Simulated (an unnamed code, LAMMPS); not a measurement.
# Gaps and forces of glassy 62P2O5-33BaO-4SnO2 (mol %) (124 atoms) up the ladder of functionals, part 3 of 3

What does exact exchange change in glassy 62P2O5-33BaO-4SnO2 (mol %) (124 atoms)?

unnamed code; Kohn-Sham DFT, PBE, PAW (set soft_2), plane waves.

The cell: 30 P, 8 Ba, 1 Sn and 85 O. The quench rate of 50 K/ps is orders of magnitude faster than experiment. The network of bonds at the start is that of the classical potential that made the cell. The Brillouin zone is sampled at Γ only, in a cell whose shortest periodic width is 12 Å. The levels lack spin–orbit coupling.

So far. Step 6 (Functional LDA): Forces differ from the reference by 240 meV/Å r.m.s., 16 % of their size; the pressure by -6.8 GPa and the gap by -0.093 eV. Step 7 (Functional PBEsol): Forces differ from the reference by 83 meV/Å r.m.s., 5.6 % of their size; the pressure by -2.9 GPa and the gap by -0.037 eV.

## 8. Other settings

Changed here: scf.occupations.method = "fermi_dirac" and scf.occupations.width = 0.3.

This step: Kohn-Sham DFT, PBE, PAW (set soft_2), plane waves (unnamed code).

The input, input.yaml:

```yaml
crystal:
  lattice:
    - [12.31526, 0.0, 0.0]
    - [0.0, 12.31526, 0.0]
    - [0.0, 0.0, 12.31526]
  atoms:
    [... the 124 atom lines of step 3 ...]
kpoints:
  mp_grid: { grid: [1, 1, 1] }
hamiltonian:
  xc: pbe
scf:
  occupations: { method: fermi_dirac, width: 0.3 }
output:
  forces: true
  stress: true
  populations: true
  dos:
    method: { smearing: { sigma: 0.08 } }
    de: 0.1
    projected: { site_lists: { Ba: [Ba], O: [O], P: [P], Sn: [Sn] } }
  eigenvalues: true
```

On the command line:

```sh
$ dft run input.yaml --threads 4 --pin off --max-ram 8192MiB --backend cpu --events-out ev --progress --plain --runs-dir out
```

Numbers of over 12 decimals in the logs are rounded to 6 here.

What it wrote:

```text
band count auto-derived: 543 (N_el = 754.0; filled up to band 377; 501 by the electrons, moments and atoms)
[...]
Crystal: 124 atoms, lattice volume = 1867.802 Å³
Basis set: ecut = 420 eV, 36377 PW (Γ), exchange–correlation on 180×180×180 points (8 copies of the dense FFT grid, shifted against one another)
Bands: 543, of which v1, the nominal top of the filled ones, is band 377 counted from 1 (376 counted from 0)
Symmetry: 1 space group operations
[...]
k-points: 1
[...]
SCF iter   1: F=—  HF=-124564.539944 eV  |F-HF|=—  |Δ(HF+E_count)|=         —  Δρ=4.63e-3  dr2=5.51e-1  ethr=1.77e-3  ⟨swp⟩=18.0  Hψ=4578  notcnv=0
[...]
SCF iter  11: F=-124564.434003 eV  HF=-124564.434003 eV  |F-HF|=2.89e-8  |Δ(HF+E_count)|=   1.00e-7  Δρ=2.06e-6  dr2=7.67e-8  ethr=1.33e-11  ⟨swp⟩=15.0  Hψ=2839  notcnv=0
SCF 1 converged in 11 iterations: F = -124564.434003 eV  dr2 = 7.67e-8
[...]
SCF converged after 11 iterations
Free energy (F): -124564.434003 eV
[...]
Internal energy: -124563.563059 eV  (E = F + TS)
E sigma→0 (E₀):  -124563.998531 eV
Entropy (-TS):   -0.870944 eV (-7.024 meV/atom)
Fermi energy:    5.722421 eV
[...]
--- Forces (eV/Å), atoms counted from 1 ---
  atom   1  P     -2.00406754    -1.19028004     4.55548036
  atom   2  P     -1.30024603     0.24574560     4.85190444
  atom   3  P     -0.76629524    -0.14010506    -1.34773227
  atom   4  P     -1.73536757     0.40386864    -2.02175601
  atom   5  P     -1.37067345     0.82393298     0.70101000
  atom   6  P     -0.12162342     0.19386403    -3.77813846
  atom   7  P      2.78457076     1.58954762     2.08278295
  atom   8  P      2.10274893     1.50550671    -0.11518232
  atom   9  P      0.75341889    -0.68218066    -2.08045712
  atom  10  P     -1.55034215     0.82906419    -0.98692280
  atom  11  P      4.34073197    -0.64919259    -1.03240180
  atom  12  P     -1.77935175     3.53418110     1.77865759
  atom  13  P      3.64593211    -2.69281331    -1.40459338
  atom  14  P      0.49872838     1.49837897     1.53949021
[...]
atom 123  O     -0.12476446    -0.94702905     1.25081680
  atom 124  O      2.98140915     0.62426635    -2.77512095
  max |Σ_I F_I| component: 8.69e-5 eV/Å
--- Stress (GPa, compression-positive) ---
        1.013756       0.032862       0.272736
        0.032862       3.532331       0.020777
        0.272738       0.020776       2.199387
  P = ⅓ Tr σ = 2.2485 GPa (22.485 kbar)
--- Band table (eV) ---
[...]
--- Löwdin populations: 124 sites ---
  site symbol       q [e]
     0      P      2.8121
     1      P      2.7680
     2      P      2.8485
[...]
123      O      6.7059
  spilling = 0.017544 (of n_electrons = 754.000000)
```

The job ended after 50 s (4 threads of Arm Neoverse V2, shared host; peak memory 3 GiB; 3.2 min of CPU time).

Forces differ from the reference by 117 meV/Å r.m.s., 8.0 % of their size; the energy by -2.1 meV/atom and the pressure by +0.32 GPa.

## 9. What each setting buys

Each row is set against the plane-wave reference (Kohn-Sham DFT, PBE, PAW (set soft_2), plane waves; r.m.s. force component 1.47 eV/Å). Energies are set beside the reference only for runs with its functional, potentials and electron count. Times are for 4 threads of Arm Neoverse V2, shared host. The reference's time includes grids, which some other runs skip.

| run | Δ force, r.m.s. (meV/Å) | share of r.m.s. force (%) | Δ energy (meV/atom) | Δ pressure (GPa) | Δ gap (eV) | cycles | time | host memory (GiB) |
| --- | --- | --- | --- | --- | --- | --- | --- | --- |
| reference | - | - | - | - | - | 11 | 47 s | 2.8 |
| functional HSE06 | 347 | 23.6 | - | -5.31 | 1.71 | 21 | 12 min | 7.0 |
| functional r2SCAN (500 eV) | 260 | 17.7 | - | -4.84 | 0.589 | 11 | 90 s | 5.3 |
| functional LDA | 240 | 16.3 | - | -6.78 | -0.0929 | 11 | 42 s | 2.6 |
| functional PBEsol | 82.9 | 5.63 | - | -2.86 | -0.0371 | 11 | 43 s | 2.9 |
| scf.occupations.method = "fermi_dirac" and scf.occupations.width = 0.3 | 117 | 7.97 | -2.12 | 0.317 | - | 11 | 50 s | 3.0 |

## 10. The reference in detail

The comparisons rest on this run, so its electronic structure is set out here.

Length of the force by element:

| element | coordination | atoms | mean length of the force (eV/Å) | spread | least | most |
| --- | --- | --- | --- | --- | --- | --- |
| Ba | all | 8 | 1.30 | 0.638 | 0.635 | 2.39 |
| O | all | 85 | 1.86 | 0.990 | 0.139 | 4.26 |
| P | all | 30 | 3.51 | 1.16 | 1.59 | 5.64 |
| Sn | all | 1 | 1.57 | 0 | 1.57 | 1.57 |

Density of states as counts of states in windows of 1 eV (from the Fermi level), total and the larger projections:

```csv
from (eV),to (eV),total,O p,P p,O s
-10,-9,3.8,2.7,0.5,0.4
-9,-8,17.1,12.5,1.8,1.6
-8,-7,39.7,30.5,3.5,3.7
-7,-6,58.7,47.5,3.9,4.5
-6,-5,62.9,53.6,3.4,3.3
-5,-4,67.2,59.5,2.9,2.3
-4,-3,72.3,66.0,2.5,1.5
-3,-2,58.5,54.8,1.4,0.5
-2,-1,38.9,36.5,1.1,0.3
-1,0,18.1,17.3,0.3,0.1
0,1,2.7,1.3,0.1,0.3
1,2,2.6,0.3,0.3,0.4
2,3,13.9,1.4,1.3,1.2
3,4,25.5,1.3,2.0,1.4
4,5,44.9,3.1,6.8,3.0
```

The curve was stored every 0.10 eV, coarse against its broadening of 0.08 eV, so these counts are rough.

With fixed occupations the program's Fermi level is the highest filled level.

Between -26 and -10 eV lie 300 more states.

The levels nearest the highest filled one (over half full), pooled over k-points and spins:

| level less the highest filled one (eV) | occupation |
| --- | --- |
| -0.623 | 2 |
| -0.617 | 2 |
| -0.532 | 2 |
| -0.425 | 2 |
| -0.266 | 2 |
| 0 | 2 |
| 0.941 | 0 |
| 1.70 | 0 |
| 2.05 | 0 |
| 2.29 | 0 |
| 2.39 | 0 |
| 2.54 | 0 |

Electrostatic potential energy in the bc plane at fractional x = 0.240, with atoms of P and Ba and Sn and O within 0.2 Å of it. With pseudopotentials it is smooth inside the atoms' cores, unlike the true potential.

Ten even steps from '0' (-39 eV) to '9' (12 eV), each cell a mean:
```
40001688999999999999999999999999987
22114788999999999999998999999999852
16777889999999999998766788767898730
78999999988889999986567557424788876
99999999975478899875699857778988899
99999999974234775576578657999999999
99999999985100430047655678999999999
99999999986312553378888889999999999
88899999986457888999999999999999999
54689999983248888999999999999999998
00179999997678877788999999999999985
32489999999987532357898678888878887
88999999999986200025886334224314899
99999999999985200015788740001336899
99999998524787522247899851002689999
99999997101698876778999886336899999
99999999645899998999999984015899999
99999999999999998999999997347899999
99999999999999999999999999878899999
99999999999999999999999999877789999
99999999999999999999999999962149999
98889999999999999999999999951039999
87667899999999999999999999997789999
62003789999999999999999999999999998
```
Columns run along b (12.3 Å; values clipped at the 3rd and 97th percentile), rows up along c (12.3 Å). Atoms in or near the plane, at fractional coordinates: P at (0.07, 0.97), P at (0.76, 0.42), Ba at (0.47, 0.45), Sn at (0.63, 0.80), O at (0.83, 0.11), O at (0.27, 0.35), O at (0.03, 0.55).

Valence density in the bc plane at fractional x = 0.240, with atoms of P and Ba and Sn and O within 0.2 Å of it. It is the smooth field of the valence electrons, not physical close to the nuclei.

Values in units of 1e0 e/Å³, 13 rows by 16 columns, each cell a mean:
```
1.2 0.4 0.5 0.2 0.0 0.0 0.0 0.0 0.0 0.1 0.0 0.0 0.1 0.1 0.1 1.2
1.5 0.2 0.2 0.1 0.1 0.1 0.0 0.0 0.1 0.5 0.8 0.4 1.8 0.7 0.3 2.6
0.1 0.1 0.1 0.1 1.0 1.2 0.3 0.4 0.4 4.1 6.8 0.7 1.0 0.4 0.1 0.2
0.1 0.4 0.3 0.1 0.5 0.8 0.9 3.8 1.7 0.6 0.8 0.1 0.0 0.1 0.1 0.1
0.3 0.3 0.1 0.1 0.7 1.3 0.4 0.7 0.4 0.0 0.0 0.0 0.0 0.0 0.1 0.1
4.2 1.2 0.1 0.1 1.0 1.6 0.3 0.2 0.1 0.0 0.1 0.1 0.0 0.1 0.1 0.6
1.8 0.5 0.0 0.0 0.1 0.1 0.7 1.0 0.9 0.3 1.4 1.1 0.5 1.5 1.2 0.4
0.0 0.0 0.0 0.4 1.3 0.3 0.8 1.0 1.0 0.2 0.6 0.8 0.4 1.3 0.8 0.1
0.0 0.0 0.1 1.4 4.8 0.8 0.2 0.3 0.2 0.0 0.1 0.9 2.1 0.4 0.0 0.0
0.0 0.0 0.0 0.2 0.4 0.1 0.2 0.5 0.1 0.0 0.0 0.9 2.2 0.3 0.0 0.1
0.0 0.0 0.0 0.1 0.1 0.0 0.1 0.2 0.1 0.0 0.0 0.1 0.6 0.9 0.2 0.0
0.1 0.1 0.0 0.0 0.0 0.0 0.0 0.0 0.0 0.0 0.0 0.1 1.6 4.7 0.6 0.1
0.4 0.5 0.2 0.0 0.0 0.0 0.0 0.0 0.0 0.0 0.0 0.0 0.2 0.5 0.1 0.1
```
Columns run along b (12.3 Å), rows up along c (12.3 Å). Atoms in or near the plane, at fractional coordinates: P at (0.07, 0.97), P at (0.76, 0.42), Ba at (0.47, 0.45), Sn at (0.63, 0.80), O at (0.83, 0.11), O at (0.27, 0.35), O at (0.03, 0.55).

## 11. Structure statistics

Bonds and neighbours are counted at the geometry of the runs.

Density 3.12 g/cm³, 15.06 Å³ an atom.

Pair distribution functions g(r), in bins of 0.2 Å:

```csv
r (Å),total,O-O,O-P,O-Ba,O-Sn,P-P,P-Ba
1.40,1.33,0.00,4.02,0.00,0.00,0.00,0.00
1.60,3.50,0.00,10.55,0.00,0.00,0.00,0.00
1.80,0.12,0.00,0.38,0.00,0.00,0.00,0.00
2.00,0.07,0.00,0.00,0.00,6.30,0.00,0.00
2.20,0.10,0.12,0.00,0.00,3.87,0.00,0.00
2.40,1.64,3.38,0.10,0.00,1.61,0.00,0.00
2.60,1.46,2.79,0.12,1.27,0.00,0.00,0.00
2.80,0.58,0.70,0.11,2.42,0.00,0.00,0.00
3.00,0.53,0.59,0.09,1.47,0.00,1.62,0.00
3.20,0.95,0.92,0.45,1.07,0.00,4.51,0.00
3.40,0.89,0.86,1.10,0.68,0.00,0.29,0.53
3.60,0.96,0.86,1.31,0.42,0.00,0.13,1.65
3.80,1.22,0.77,2.08,0.98,0.63,0.23,1.50
4.00,1.21,0.64,2.11,0.47,3.79,0.73,2.51
4.20,1.08,0.84,1.34,0.50,1.50,1.69,2.14
4.40,1.02,0.99,0.89,1.13,1.75,1.44,1.58
4.60,1.11,1.32,0.68,1.18,2.07,1.96,0.74
4.80,1.21,1.50,0.79,1.42,1.54,1.15,0.67
5.00,1.09,1.30,0.74,1.35,0.69,1.20,0.62
5.20,0.95,1.02,0.79,1.46,0.33,0.91,0.68
5.40,0.94,0.94,0.92,0.90,0.90,0.91,1.28
5.60,0.94,0.83,1.08,1.18,0.00,0.74,0.98
5.80,0.84,0.75,1.04,0.88,0.77,0.40,0.64
6.00,0.93,0.86,1.06,0.73,1.72,0.74,1.38
```

Bonds by pair of elements; cutoffs follow the first minimum of g(r), held within bounds set by covalent radii, and pairs that aren't listed don't count as bonded:

```csv
pair A-B,cutoff (Å),bonds,mean length (Å),spread (Å),shortest (Å),B about A,A about B
O-P,2.11,122,1.55,0.06,1.46,1.44,4.07
O-Ba,3.29,46,2.88,0.198,2.51,0.541,5.75
O-Sn,2.73,6,2.12,0.104,2.04,0.071,6
```

The cutoff for O-Ba falls short of the minimum of g(r), so counts run low and odd coordinations can be artefacts.

How many atoms have how many bonded neighbours:

```csv
element,mean,1,2,3,4,5,6,7,8
Ba,5.75,0,0,0,0,5,1,1,1
O,2.05,11,60,13,1,0,0,0,0
P,4.07,0,0,0,28,2,0,0,0
Sn,6,0,0,0,0,0,1,0,0
```

Oxygen atoms by the number of network formers (Si, P, Ge, B, Al, As, Ga) bound to them:

```
network formers bound to O  O atoms  per cent
                         0        0         0
                         1       48      56.5
                         2       37      43.5
```

Network units: each former by its oxygen neighbours and how many of them bridge to another former:

```csv
former,O neighbours,bridging O,atoms
P,4,1,3
P,4,2,14
P,4,3,10
P,4,4,1
P,5,4,1
P,5,5,1
```

Rings of the network by King's shortest-path rule, up to 12 atoms, one path for each pair of neighbours; H, halogens, alkali and alkaline-earth atoms are left out, and the last column divides by all other atoms, bonded or not:

```
ring size (atoms)  rings  per network atom
                8      4             0.034
               10      1             0.009
               12      2             0.017
```

First main peaks of g(r), for some of the pairs, lie near 2.5 Å (O-O), 1.5 Å (O-P), 2.7 Å (O-Ba), 2.1 Å (O-Sn) and 3.1 Å (P-P). Counting bonds to P alone, not to Sn, 44 % of the oxygens join two of these atoms and 56 % one. The commonest P unit has 4 oxygens, 2 of them shared with other formers (14 of 30 atoms). Rings of 8 atoms are the most common (57 % of those counted); sizes run from 8 to 12, where the search stops.

Local excerpt of 12 atoms (numbers count through the whole input) about Sn39, the only Sn atom; x, y, z are measured from there.

| atom | x | y | z | distance (Å) | bonds | Fx | Fy | Fz (eV/Å) |
| --- | --- | --- | --- | --- | --- | --- | --- | --- |
| Sn39 | 0.00 | 0.00 | 0.00 | 0.00 | 6 | 1.05 | 0.47 | 1.06 |
| O46 | 0.27 | 1.92 | 0.64 | 2.04 | 2 | -1.96 | -2.77 | 1.45 |
| O118 | -1.61 | 0.62 | -1.09 | 2.04 | 2 | 1.83 | -0.03 | -0.28 |
| O100 | 1.21 | -0.68 | 1.51 | 2.05 | 2 | -2.11 | 0.60 | -0.12 |
| O94 | 0.05 | -1.85 | -1.03 | 2.12 | 2 | -0.40 | 0.66 | 0.06 |
| O52 | 1.83 | 0.16 | -1.09 | 2.14 | 2 | 0.80 | 0.58 | -0.31 |
| O113 | -1.65 | -0.81 | 1.45 | 2.34 | 2 | 0.54 | 0.32 | -0.35 |
| P28 | -3.06 | 1.01 | -1.11 | 3.41 | 4 | -0.06 | -2.63 | 3.07 |
| P18 | 0.98 | 3.24 | 0.43 | 3.41 | 4 | 2.28 | -1.19 | -4.84 |
| P6 | 2.52 | -1.16 | 2.09 | 3.47 | 4 | 0.10 | 0.09 | -3.67 |
| P22 | 0.29 | -3.37 | -1.08 | 3.55 | 4 | -0.89 | 2.11 | -1.14 |
| P5 | 2.93 | -0.30 | -2.05 | 3.59 | 4 | -1.25 | 0.81 | 0.54 |

The column of bonds counts only the pairs O-P within 2.11 Å, O-Ba within 3.29 Å, O-Sn within 2.73 Å; other neighbours, such as metal atoms beside each other in a compound, aren't counted, and periodic images can show an atom twice.

## 12. Outcome

```
free energy per atom                             : -1004.5498 eV/atom
pressure                                         : 1.932 GPa
r.m.s. force component                           : 1.472 eV/Å
gap (highest filled to lowest empty level) : 0.9412 eV
wall time of the 6 DFT runs                      : 16 min
```

In words: In order of size, the gap is 0.848 eV (LDA), 0.904 eV (PBEsol), 0.941 eV (PBE), 1.53 eV (r2SCAN) and 2.65 eV (HSE06). Among the changes of functional, dispersion, potentials or spin set against this reference, functional HSE06 moves the forces most, by 347 meV/Å r.m.s. (24 %). The gap changes by +1.71 eV with HSE06.

Between filled and empty levels lie 0.941 eV (at Γ alone); a semilocal functional tends to put such gaps too low. In a disordered cell it changes from sample to sample, and tail or defect levels can set it.

**Limits.** The force components of 1.5 eV/Å r.m.s. come partly from thermal motion and partly from the difference between the classical potential and DFT. The pressure of 1.9 GPa is that of one thermal frame, in which the classical model's bond lengths enter as well as the volume, without the kinetic term.

[Logs are printed without paths, hosts, clocks, repeated set-up lines and the standing remarks that a program may print on its own settings, such as how far it seeks lower states.]

[Hosts, paths, dates, database ids (printed as entryN), source tags and the programs' standing remarks are cut or masked in the printed files.]
